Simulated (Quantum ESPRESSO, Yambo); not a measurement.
# Quasiparticle gap of TeWSe (2H monolayer (Janus)) in Yambo, part 2 of 3

Wanted: ground state, empty states, screening and self-energy for TeWSe (2H monolayer (Janus)).

Quantum ESPRESSO 7.5 and Yambo 5.3.0; PBE and many-body steps on it, plane waves. Known limits of the many-body steps: not at the basis limit; no spin-orbit coupling.

So far. Step 2 (Ground state): The gap is direct, at (0.333, 0.333, 0.000). Step 3 (Bands along the symmetry lines): The gap is 1.344 eV, as in the run before at this level.

### Step 4. Empty states on the mesh, 9×9×1 mesh, 262 bands

Level of this step: DFT, PBE, plane waves, norm-conserving pseudopotentials (Quantum ESPRESSO).

The sums over transitions need many empty states on a uniform mesh; this step solves for them.

Input file pw.in:

```
&control
  calculation = 'nscf'
  prefix = 'x'
  outdir = 'o'
  pseudo_dir = 'pseudo'
/
&system
  ibrav = 0
  nat = 3
  ntyp = 3
  ecutwfc = 104.0
  nbnd = 262
  force_symmorphic = .true.
/
&electrons
  conv_thr = 1e-9
  electron_maxstep = 80
  diago_full_acc = .true.
  diago_thr_init = 5e-6
/
ATOMIC_SPECIES
  W 183.84 W.upf
  Se 78.971 Se.upf
  Te 127.6 Te.upf
CELL_PARAMETERS angstrom
  3.4402116948 0.0000000003 0.0000000000
  -1.7201058477 2.9793107220 0.0000000000
  0.0000000000 0.0000000000 17.0000000000
ATOMIC_POSITIONS crystal
  W 0.3333333333 0.6666666667 0.5049870428
  Se 0.6666666667 0.3333333333 0.6004379078
  Te 0.6666666667 0.3333333333 0.3945750494
K_POINTS automatic
  9 9 1 0 0 0
```

Run with:

```sh
OMP_NUM_THREADS=1 mpirun -n 4 pw.x -nk 4 -in pw.in > pw.out
```

What it wrote:

```text
[banner, memory and clock lines left out]
Program PWSCF v.7.5 starts

     Atomic positions and unit cell read from directory:
     o/x.save/

     Message from routine setup:
     using ibrav=0 with symmetry is DISCOURAGED, use correct ibrav instead

     G-vector sticks info

     bravais-lattice index     =            0
     lattice parameter (alat)  =       6.5011  a.u.
     unit-cell volume          =    1175.8353 (a.u.)^3
     number of atoms/cell      =            3
     number of atomic types    =            3
     number of electrons       =        62.00
     number of Kohn-Sham states=          262
     kinetic-energy cutoff     =     104.0000  Ry
     charge density cutoff     =     416.0000  Ry
     Exchange-correlation= PBE
                           (   1   4   3   4   0   0   0)

     celldm(1)=   6.501058  celldm(2)=   0.000000  celldm(3)=   0.000000
     celldm(4)=   0.000000  celldm(5)=   0.000000  celldm(6)=   0.000000

     crystal axes: (cart. coord. in units of alat)
               a(1) = (   1.000000   0.000000   0.000000 )
               a(2) = (  -0.500000   0.866025   0.000000 )
               a(3) = (   0.000000   0.000000   4.941556 )

     reciprocal axes: (cart. coord. in units 2 pi/alat)
               b(1) = (  1.000000  0.577350 -0.000000 )
               b(2) = ( -0.000000  1.154701  0.000000 )
               b(3) = (  0.000000 -0.000000  0.202365 )
     Pseudo is Norm-conserving + core correction, Zval = 14.0
     Generated using ONCVPSP code by D. R. Hamann
     Using radial grid of 1396 points,  8 beta functions with:
     Pseudo is Norm-conserving + core correction, Zval = 24.0
     Generated using ONCVPSP code by D. R. Hamann
     Using radial grid of 1214 points,  6 beta functions with:
     Pseudo is Norm-conserving + core correction, Zval = 24.0
     Generated using ONCVPSP code by D. R. Hamann
     Using radial grid of 1294 points,  8 beta functions with:
     W                14.00   183.84000     W ( 1.00)
     Se               24.00    78.97100     Se( 1.00)
     Te               24.00   127.60000     Te( 1.00)

      6 Sym. Ops. (no inversion) found

   Cartesian axes

     site n.     atom                  positions (alat units)
         1        W      tau(   1) = (  -0.0000000   0.5773503   2.4954219  )
         2        Se     tau(   2) = (   0.5000000   0.2886751   2.9670978  )
         3        Te     tau(   3) = (   0.5000000   0.2886751   1.9498148  )

     number of k points=    12
                       cart. coord. in units 2pi/alat
        k(    1) = (   0.0000000   0.0000000   0.0000000), wk =   0.0246914
        k(    2) = (  -0.0000000   0.1283001   0.0000000), wk =   0.1481481
        k(    3) = (  -0.0000000   0.2566001   0.0000000), wk =   0.1481481
[...]
k(   11) = (   0.2222222   0.5132002   0.0000000), wk =   0.2962963
        k(   12) = (   0.3333333   0.5773503   0.0000000), wk =   0.0493827

     Dense  grid:   168437 G-vectors     FFT dimensions: (  45,  45, 216)

     The potential is recalculated from file :
     o/x.save/charge-density

     Starting wfcs are   36 randomized atomic wfcs +  226 random wfcs

     Band Structure Calculation

     End of band structure calculation

          k = 0.0000 0.0000 0.0000 ( 21105 PWs)   bands (ev):

  -205.3824-156.8824-144.8757-144.8757-144.8328-106.9361-106.9361-106.8712
   -71.5828 -45.0620 -45.0620 -45.0253 -45.0253 -45.0102 -35.7896 -35.7231
   -35.7231 -34.2412 -34.2412 -34.1770 -34.1770 -34.1740 -11.5562 -10.0620
    -3.3624   0.2132   0.2243   0.2243   1.5711   1.5711   2.2300   5.2333
[...]
[... 21 further rows ...]
[...]
68.7916  69.0356  69.0356  69.1353  69.2557  69.6280

          k =-0.0000 0.1283 0.0000 ( 21105 PWs)   bands (ev):

  -205.3824-156.8824-144.8757-144.8757-144.8328-106.9362-106.9362-106.8712
[...]
[... 21 further rows ...]
[...]
68.4489  68.4523  68.5984  68.8306  69.0480  69.3793

          k =-0.0000 0.2566 0.0000 ( 21104 PWs)   bands (ev):

  -205.3824-156.8824-144.8757-144.8757-144.8328-106.9363-106.9362-106.8712
[...]
23.6953  23.9526  24.1063  25.0273  25.1734  25.7797  25.8912  26.1790
     [... 21 further rows ...]
    67.1732  67.4241  67.5920  67.8044  67.9110  67.9635  68.1543  68.1831
    68.4355  68.5856  69.0015  69.3104  69.4066  69.5662

          k =-0.0000 0.3849 0.0000 ( 21056 PWs)   bands (ev):

     [... further k-points ...]

     highest occupied, lowest unoccupied level (ev):     2.4197    3.7638

     XML data file, pseudopotentials, collected wavefunctions
```

Elapsed: 5.2 min, on 4 MPI ranks of Arm Neoverse V2, shared host; peak memory 2.2 GiB.

Numbers from this step:

| Property | Result |
| --- | --- |
| gap | 1.344 eV |
| k of the valence top | 0.3333, 0.3333, 0 |
| k of the conduction bottom | 0.3333, 0.3333, 0 |
| least direct gap | 1.344 eV |
| k points computed | 12 |
| lowest point of the top converged band, above the valence top | 66.7354 eV |

On this mesh the gap is 1.344 eV.

### Step 5. Conversion and set-up

This step: Yambo 5.3.0; conversion and set-up on PBE, plane waves, norm-conserving pseudopotentials.

The states are converted to the many-body program's format and the q mesh is built.

Run with:

```sh
(cd o/x.save; p2y > p2y.log; mv SAVE ../..); yambo > setup.log
```

What it wrote:

```text
 Yambo, version 5.3.0

 [02] CORE Variables Setup
 =========================

  [02.01] Unit cells
  ==================

  Cell kind             :  HCP
  Atoms in the cell     :  W  Se  Te
  number of W  atoms    :  1
  number of Se atoms    :  1
  number of Te atoms    :  1

  List of atomic masses
  Mass of W     :  183.8400
  Mass of Se    :  78.97100
  Mass of Te    :  127.6000

  List of atomic coordinates    : [cc]
  W1       : -0.70300E-09   3.7534       16.223      order 1
  Se1       :   3.25053   1.87669  19.28927  order 2
  Te1       :   3.25053   1.87669  12.67586  order 3

  Alat factors          :   6.50106   5.63008  32.12534 [a.u.]
  Direct lattice volume :   1175.84    [a.u.]
  Direct lattice vectors:  A[ 1 ]  A[ 2 ]  A[ 3 ]
   A[ 1 ]:   1.0000      0.10069E-09   0.0000      [iru]
    6.5011      0.56692E-09   0.0000      [cc]
   A[ 2 ]: -0.500000  1.000000  0.000000  [iru]
  -3.250529  5.630081  0.000000  [cc]
   A[ 3 ]:  0.000000  0.000000  1.000000  [iru]
    0.00000   0.00000  32.12534  [cc]

  Recip. lattice volume :  0.210957 [a.u.]
  Recip. lattice vectors:  B[ 1 ]  B[ 2 ]  B[ 3 ]
   B[ 1 ]:  1.000000  0.500000  0.000000  [iku]
   0.966487  0.558001 -0.000000  [cc]
   B[ 2 ]: -0.10069E-09   1.0000       0.0000      [iku]
  -0.97320E-10   1.1160       0.0000      [cc]
   B[ 3 ]:  0.000000  0.000000  1.000000  [iku]
   0.000000 -0.000000  0.195583  [cc]

  [02.02] Symmetries
  ==================

  Inversion symmetry    : yes
  Spatial inversion     : no
  Inversion index       :   7
  K-space Time-reversal : yes
  Magnetic symmetries   : no
  Time-reversal derived K-space symmetries:   7  12
  Group table correct   : yes
  Symmetries units      :  [cc]

   [S  1]:   1.0000      0.34993E-26   0.0000      0.16668E-16   1.0000       0.0000       0.0000       0.0000       1.0000
   [S  2]: -0.500000  0.866025  0.000000 -0.866025 -0.500000  0.000000  0.000000  0.000000  1.000000
   [S  3]: -0.500000 -0.866025  0.000000  0.866025 -0.500000  0.000000  0.000000  0.000000  1.000000
   [S  4]:  -1.0000     -0.17441E-09   0.0000     -0.20139E-09   1.0000       0.0000       0.0000       0.0000       1.0000
   [S  5]:  0.500000  0.866025  0.000000  0.866025 -0.500000  0.000000  0.000000  0.000000  1.000000
   [S  6]:  0.500000 -0.866025  0.000000 -0.866025 -0.500000  0.000000  0.000000  0.000000  1.000000
   [S* 7]:  -1.0000     -0.34993E-26  -0.0000     -0.16668E-16  -1.0000      -0.0000      -0.0000      -0.0000      -1.0000
   [S* 8]:  0.500000 -0.866025 -0.000000  0.866025  0.500000 -0.000000 -0.000000 -0.000000 -1.000000
   [S* 9]:  0.500000  0.866025 -0.000000 -0.866025  0.500000 -0.000000 -0.000000 -0.000000 -1.000000
   [S*10]:   1.0000      0.17441E-09  -0.0000      0.20139E-09  -1.0000      -0.0000      -0.0000      -0.0000      -1.0000
   [S*11]: -0.500000 -0.866025 -0.000000 -0.866025  0.500000 -0.000000 -0.000000 -0.000000 -1.000000
[...]
WF components:  21105
  K [ 3]         [rlu]:  0.69271E-26  0.22222       0.0000
         WF components:  21104
[...]
K [ 8]         [rlu]:  0.111111  0.333333  0.000000
[...]
K [ 9]         [rlu]:  0.111111  0.444444  0.000000
[...]
K [10]         [rlu]:  0.222222  0.222222  0.000000
[...]
K [11]         [rlu]:  0.222222  0.333333  0.000000
         WF components:  21018
  K [12]         [rlu]:  0.333333  0.333333  0.000000
         WF components:  21078

  [02.05] Energies & Occupations
  ==============================

  [X] === General ===
  [X] Electronic Temperature                        :  0.000000  0.000000 [eV K]
  [X] Bosonic    Temperature                        :  0.000000  0.000000 [eV K]
  [X] Finite Temperature mode                       : no
  [X] El. density                                   :  0.35583E+24 [cm-3]
  [X] Fermi Level                                   :  2.419702 [eV]

  [X] === Gaps and Widths ===
  [X] Conduction Band Min                           :  1.344136 [eV]
  [X] Valence Band Max                              :  0.000000 [eV]
  [X] Filled Bands                                  :  31
  [X] Empty Bands                                   :   32  262
  [X] Direct Gap                                    :  1.344136 [eV]
  [X] Direct Gap localized at k                     :  12
  [X] Indirect Gap                                  :  1.344136 [eV]
  [X] Indirect Gap between kpts                     :  12  12
  [X] Last valence band width                       :  0.871766 [eV]
  [X] 1st conduction band width                     :  1.469495 [eV]

  E @ K [ 1]:  [eV]
  -207.8021 -159.3021 -147.2954 -147.2954 -147.2525 -109.3558 -109.3558 -109.2909
[...]
occ @ K [ 1]
[...]
E @ K [ 2]:  [eV]
[...]
occ @ K [ 2]
[...]
E @ K [ 3]:  [eV]
[...]
occ @ K [ 3]
[...]
E @ K [ 8]:  [eV]
[...]
occ @ K [ 8]
[...]
E @ K [ 9]:  [eV]
[...]
occ @ K [ 9]
[...]
E @ K [10]:  [eV]
[...]
occ @ K [10]
[...]
E @ K [11]:  [eV]
[...]
occ @ K [11]
[...]
E @ K [12]:  [eV]
[...]
occ @ K [12]
[...]
0.000000  0.000000  0.000000  0.000000  0.000000  0.000000  0.000000  0.000000
   0.000000  0.000000  0.000000  0.000000  0.000000  0.000000  0.000000  0.000000

 [03] Transferred momenta grid and indexing
 ==========================================

 IBZ Q-points                                      :  12
 BZ  Q-points                                      :   81

 K/Q-points units:
 rlu = crystal or reduced units; cc = cartesian coordinates; iku = interal k-units

 Q [ 1]         [rlu]:  0.000000  0.000000  0.000000
 Q [ 2]         [rlu]:  0.21385E-17  0.11111       0.0000
 Q [ 3]         [rlu]:  0.42769E-17  0.22222       0.0000
[...]
Q [ 8]         [rlu]:  0.111111  0.333333  0.000000
 Q [ 9]         [rlu]:  0.111111  0.444444  0.000000
 Q [10]         [rlu]:  0.222222  0.222222  0.000000
 Q [11]         [rlu]:  0.222222  0.333333  0.000000
 Q [12]         [rlu]:  0.333333  0.333333  0.000000

  [03.01] X indexes
  =================

   [03.01.01] Sigma indexes
   ========================

 [06] Game Over & Game summary
```

(Part 2 of 3 ends here.)

[Paths, hosts, dates, memory and timing lines, banners, echoed tables and standing remarks are left out of the program output.]

[Logs are printed without paths, hosts, clocks, repeated set-up lines and the standing remarks that a program may print on its own settings, such as how far it seeks lower states.]

[Runs of the session that timed out or met a known fault of the program may be left out.]

[Hosts, paths, dates, database ids (printed as entryN), source tags and the programs' standing remarks are cut or masked in the printed files.]
